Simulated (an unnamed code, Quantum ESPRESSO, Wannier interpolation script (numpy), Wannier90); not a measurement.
# free-standing square Re monolayer, spacing 2.904 A in the unnamed code and in Quantum ESPRESSO with Wannier90, part 2 of 2

The same cell of free-standing square Re monolayer, spacing 2.904 A goes through two programs. Which numbers are robust?

unnamed code, and Quantum ESPRESSO with Wannier90; PBE, plane waves, spinors with spin–orbit coupling; Wannier interpolation.

So far, Hall conductivity along the spin axis (e²/h): step 4 (Berry-phase sums) -2.50.

### Step 8. Wannier90

Level of this step: PBE plane-wave DFT on spinors with spin-orbit coupling, PseudoDojo norm-conserving fully relativistic potentials; Wannier functions (Wannier90).

The subspace is chosen for smoothness across the zone with the frozen states kept; with no localisation steps the functions are the projections of the trial orbitals on that subspace.

w.win reads:

```
num_wann = 18
num_bands = 81
exclude_bands = 1-8
dis_win_max = 25.54
dis_froz_max = 1.73
dis_num_iter = 100
dis_conv_tol = 1e-7
dis_mix_ratio = 0.8
num_iter = 0
conv_tol = 1e-6
conv_window = 4
num_print_cycles = 50
guiding_centres = true
spinors = true
spn_formatted = true
write_u_matrices = true
begin projections
f=0.000000,0.000000,0.500000:s;p;d
end projections
begin unit_cell_cart
ang
 2.90400000 0.00000000 0.00000000
 0.00000000 2.90400000 0.00000000
 0.00000000 0.00000000 14.00000000
end unit_cell_cart
begin atoms_frac
Re 0.00000000 0.00000000 0.50000000
end atoms_frac
mp_grid = 5 5 1
begin kpoints
 0.0000000000 0.0000000000 0.0000000000
 0.0000000000 0.2000000000 0.0000000000
 0.0000000000 0.4000000000 0.0000000000
 ... (the rest of the uniform mesh)
end kpoints
```

Launch:

```
$ OMP_NUM_THREADS=1 mpirun -n 2 wannier90.x w > wannier90.out
```

The program printed:

```text
[excerpt: banners, tables of k-points and intermediate centres left out]
                                    SYSTEM
                                    ------
                              Lattice Vectors (Ang)
                    a_1     2.904000   0.000000   0.000000
                    a_2     0.000000   2.904000   0.000000
                    a_3     0.000000   0.000000  14.000000
                   Unit Cell Volume:     118.06502  (Ang^3)
                        Reciprocal-Space Vectors (Ang^-1)
                    b_1     2.163631   0.000000   0.000000
[...]
 All done: wannier90 exiting
```

Wannier90's subspace iteration was stopped at its cap, which is common practice; the check of the interpolation is the first test of the model.

Numbers from this step:

```yaml
gauge_invariant_spread: 20.00 Å²
diagonal_spread: 0.004754 Å²
off_diagonal_spread: 12.58 Å²
total_spread: 32.59 Å²
```

Interpolated by postw90 (geninterp) along a path through the zone, the model misses the run's bands near the Fermi energy by 18 meV r.m.s. (99 meV at most).

### Step 9. Sums over the zone

The same sums are made on Wannier90's model.

A script takes Wannier90's subspace and gauge as they are, with no iterations of its own, and reads the exact spin matrices. Pairs of states closer than 0.02 eV are damped in the spin and orbital sums (the key broadening serves the optics alone). Meshes are rounded to multiples of the Wannier mesh, and the results are averaged over the point group, which imposes its zeros and equalities. The key l_leaves_out drops the listed p shells from the orbital operator. The cell holds 14.0 Å along the normal, vacuum included. Logs give S/cm of that cell; tables and results give the sheet's conductance, and components with a current or field along the normal have no meaning. The axis is that of the majority spin, which the programs print as a positive magnetization.

berry.in reads:

```
seed = w
model = wannier90
reduce_mesh = true
fermi_energy = -1.26661
temperature = 300
threads = 2
electrons = 7
moments = -0.000 -0.000 0.972
meshes = 55 55 1  120 120 1  180 180 1
outer_window = -7.03 25.54
frozen_window = -7.03 1.73
l_leaves_out = 2  # p shells of the metals
broadening = 0.2
plane = -0.5 -0.5 -0.0  1 0 0  0 1 0
plane_points = 61
node_window = 0.2
node_mesh = 14
```

Launch:

```
$ python berry.py berry.in
```

The program printed:

```text
Wannier interpolation of Berry-phase quantities

 bands 81, functions 18, k-points 25 (5 5 1), neighbours 6
 states in the outer window: 72 to 80; frozen: 11 to 14
 subspace: Omega_I = 20.0032 A^2 [...]; least singular value of the projections 1.24e-01; [...]; share on the trial orbitals 0.9824
 total spread 32.5871 A^2
   n      centre (A)                     spread (A^2)
   1    0.0000    0.0000    7.0000     2.2046
   2    0.0000    0.0000    7.0000     2.2271
   3    0.0000    0.0000    7.0000     3.1152
   4    0.0000    0.0000    7.0000     2.7548
   5    0.0000    0.0000    7.0000     2.6971
   6    0.0000    0.0000    7.0000     2.7539
[...]
sums are averaged over 16 operations of the point group (8 with time reversal)
 Fermi level of the model for 7 electrons at 300 K: -1.3682 eV (-102 meV from the typed one)
 model ready after 1 s

 anomalous Hall conductivity at the Fermi level (S/cm)
   mesh            T = 0: yz          zx          xy    |  T: yz          zx          xy       seconds   points summed
   55   55    1          0.0         0.0      -695.8  |         0.0         0.0      -685.0       0.7      3025
  120  120    1          0.0         0.0      -694.5  |         0.0         0.0      -685.0       0.6      2275
  180  180    1          0.0         0.0      -691.4  |         0.0         0.0      -684.2       1.1      4750
 mesh 55 55 1: spin Hall z:xy x:yz y:zx     204.2      24.7      60.7; orbital    1068.8    -336.0      52.7; Nernst   0.000   0.000   1.019
 mesh 120 120 1: spin Hall z:xy x:yz y:zx     204.3      24.7      60.7; orbital    1068.9    -336.2      52.7; Nernst   0.000   0.000   1.024
 mesh 180 180 1: spin Hall z:xy x:yz y:zx     204.2      24.7      60.8; orbital    1068.9    -336.2      52.6; Nernst   0.000   0.000   1.027
 largest part removed by the averaging on the shifted mesh 55 55 1 (noise of model and mesh): ahc 0, shc 1, ohc 6

 at the Fermi level, T = 300 K: states below 7.000, density of states 1.417 /eV a cell
 anomalous Nernst conductivity yz zx xy (A/(m K)):     0.000     0.000     1.027
 plasma energies xx yy zz (eV):    3.451    3.451    0.000
 spin moment of the model (muB):    0.000    0.000    1.257
 orbital moment about the atoms (muB):   0.0000   0.0000  -0.0039
 spin Hall conductivity ((hbar/e) S/cm); rows current, columns field
   x         0.0        0.0        0.0
             0.0        0.0       24.7
             0.0      -60.8        0.0
   y         0.0        0.0      -24.7
             0.0        0.0        0.0
            60.8        0.0        0.0
   z         0.0      204.2        0.0
          -204.2        0.0        0.0
             0.0        0.0        0.0
 orbital (atom-centred) Hall conductivity ((hbar/e) S/cm); rows current, columns field
   x         0.0        0.0        0.0
             0.0        0.0     -336.2
             0.0      -52.6        0.0
   y         0.0        0.0      336.2
             0.0        0.0        0.0
            52.6        0.0        0.0
   z         0.0     1068.9        0.0
         -1068.9        0.0        0.0
             0.0        0.0        0.0
[...]
curvature map on 61 x 61 points: largest |Omega| x y z (A^2)        0.0        0.0      125.6

 touching points of neighbouring bands within 0.2 eV: 7 found (0 s; the search isn't exhaustive)
    k (fractional)              lower band  E-EF (eV)  Chern number
   0.1567  -0.1270   0.0000        7       0.070 line or unresolved
  -0.1270   0.1567   0.0000        7       0.070 line or unresolved
   0.1439   0.1491   0.0000        7       0.058 line or unresolved
  -0.1564  -0.1280   0.0000        7       0.069 line or unresolved
  -0.3219   0.2946   0.0000        8       0.127 line or unresolved
   0.2946  -0.3219   0.0000        8       0.127 line or unresolved
  -0.1501  -0.1426   0.0000        7       0.059 line or unresolved

 done after 4 s
```

It took 4.2 s on 2 threads; peak memory 0.13 GiB.

Counting electrons on the dense mesh moves the Fermi energy by -102 meV from the typed one; the mesh and smearing of the self-consistent run and the miss of the model all enter. All sums of the script use the moved value.

The model follows the run's bands within 1.5 eV of the Fermi energy to 18 meV r.m.s. and 99 meV at worst, inside the 50 and 400 meV that were set as limits.

On the meshes from coarse to fine the Hall conductance at 300 K reads -2.475, -2.475 and -2.472 e²/h. The last step changes it by under 1 %, so at the Fermi energy the sum has settled for this model.

On the meshes from coarse to fine the spin Hall component z:xy at 300 K reads 0.738, 0.738 and 0.738 (hbar/e) e²/h. The last step changes it by under 1 %, so at the Fermi energy the sum has settled for this model.

### Step 10. The two chains compared

Potentials: norm-conserving in the unnamed code, norm-conserving in Quantum ESPRESSO (the same PseudoDojo files). Cutoffs 780 and 666.7 eV, self-consistent meshes 7×7×1 and 7×7×1, smearing 0.05 and 0.136 eV.

```tsv
quantity	unnamed code	Quantum ESPRESSO
Hall conductivity, xy (e²/h)	-2.497	-2.472
Nernst conductivity, xy (nA/K)	2.059	1.438
spin Hall conductivity ((hbar/e) e²/h)	0.764	0.738
miss along the path near the Fermi energy, r.m.s. (eV)	0.02112	0.0184
```

The runs together. The anomalous Hall conductivity by shift of the Fermi energy, zero at the neutral filling:

```tsv
shift of the Fermi energy (eV)	unnamed code (e²/h)	Quantum ESPRESSO (e²/h)
-1.50	0.051	0.075
-1.40	0.396	0.708
-1.35	0.633	1.32
-1.25	1.80	1.74
-1.20	2.15	1.54
-1.10	1.14	-0.18
-1.00	-1.38	-0.91
-0.95	-1.60	-0.806
-0.85	-1.18	-1.16
-0.75	-1.51	-1.45
-0.70	-1.23	-1.17
-0.60	-0.459	-0.624
-0.55	-0.454	-0.606
-0.45	-0.798	-0.205
-0.35	0.035	0.561
-0.30	0.036	0.436
-0.20	-0.408	-0.339
-0.10	-1.41	-1.61
-0.05	-2.06	-2.16
0.00	-2.50	-2.47
0.05	-2.80	-2.67
0.10	-3.05	-2.78
0.20	-3.10	-2.74
0.30	-2.86	-2.59
0.35	-2.61	-2.39
0.45	-1.71	-1.80
0.55	-1.02	-0.99
0.60	-0.875	-0.796
0.70	-1.65	-1.90
0.75	-3.26	-3.32
0.85	-3.15	-2.46
0.95	-1.60	-1.45
1.00	-1.13	-1.20
1.10	-0.429	-0.65
1.20	-0.282	-0.328
1.25	-0.362	-0.226
1.35	-0.721	-0.309
1.40	-0.832	-0.32
1.50	0.579	1.04
```

### Step 11. A check by hand

The log gives -684.2 S/cm for a cell 14.00 Å high. A sheet's conductance is that value times the height: -684.2 S/cm × 14.00×10⁻⁸ cm = -9.579×10⁻⁵ S. One quantum is e²/h = 3.874×10⁻⁵ S, so the sheet carries -2.472 e²/h, whatever the vacuum.

### Step 12. Summary of results

```json
{"Hall conductivity, xy, the unnamed code": "-2.497 e²/h", "Hall conductivity, xy, Quantum ESPRESSO": "-2.472 e²/h", "spin Hall conductivity, the unnamed code": "0.764 (hbar/e) e²/h", "spin Hall conductivity, Quantum ESPRESSO": "0.738 (hbar/e) e²/h"}
```

What this shows: The Hall conductivities, -2.50 and -2.47, differ by 1.0 % of the larger. The spin Hall conductivities, 0.764 and 0.738, differ by 3.4 % of the larger. A shift of the Fermi energy by ±0.1 eV moves the largest component of the unnamed-code model between -3.05 and -1.41 e²/h, so doping, disorder or another functional can change it much. Leaving out the off-diagonal position elements (the tight-binding limit) moves the Hall vector by 1.8 %. Over the scan the two curves (xy) lie furthest apart at a shift of -1.10 eV (1.14 against -0.18), which is 33 % of the larger curve's peak. Both models are summed by one script on like meshes, so this tests the states and the Wannier functions, not the sum. The spin operators differ too: projected for the unnamed code, exact for Quantum ESPRESSO. The self-consistent runs give net moments of 1.44 and 1.31 μB a cell. In the results only the spin Hall component with the spin along the moments is given; where spin–orbit splittings are small, it also hangs on the damping of close pairs (0.02 eV here). Only the intrinsic part is computed; wherever there are carriers, scattering adds side-jump and skew parts of either sign. The typed magnetic state was kept; it was not shown to be the lowest, and a real sample may order otherwise. The atoms were not relaxed.

[Logs and program files are shortened in this print: banners, set-up blocks, solver, clock and traceback lines can be left out without a mark of their own.]

[Logs are printed without paths, hosts, clocks, repeated set-up lines and the standing remarks that a program may print on its own settings, such as how far it seeks lower states.]

[Hosts, paths, dates, database ids (printed as entryN), source tags and the programs' standing remarks are cut or masked in the printed files.]

[Where a cell is said to come from a database of computed structures, the database is the Materials Project.]

[Lattice constants of own cells that a recipe calls measured were typed without a cited source.]

[This study's Quantum ESPRESSO runs used version 7.5.]
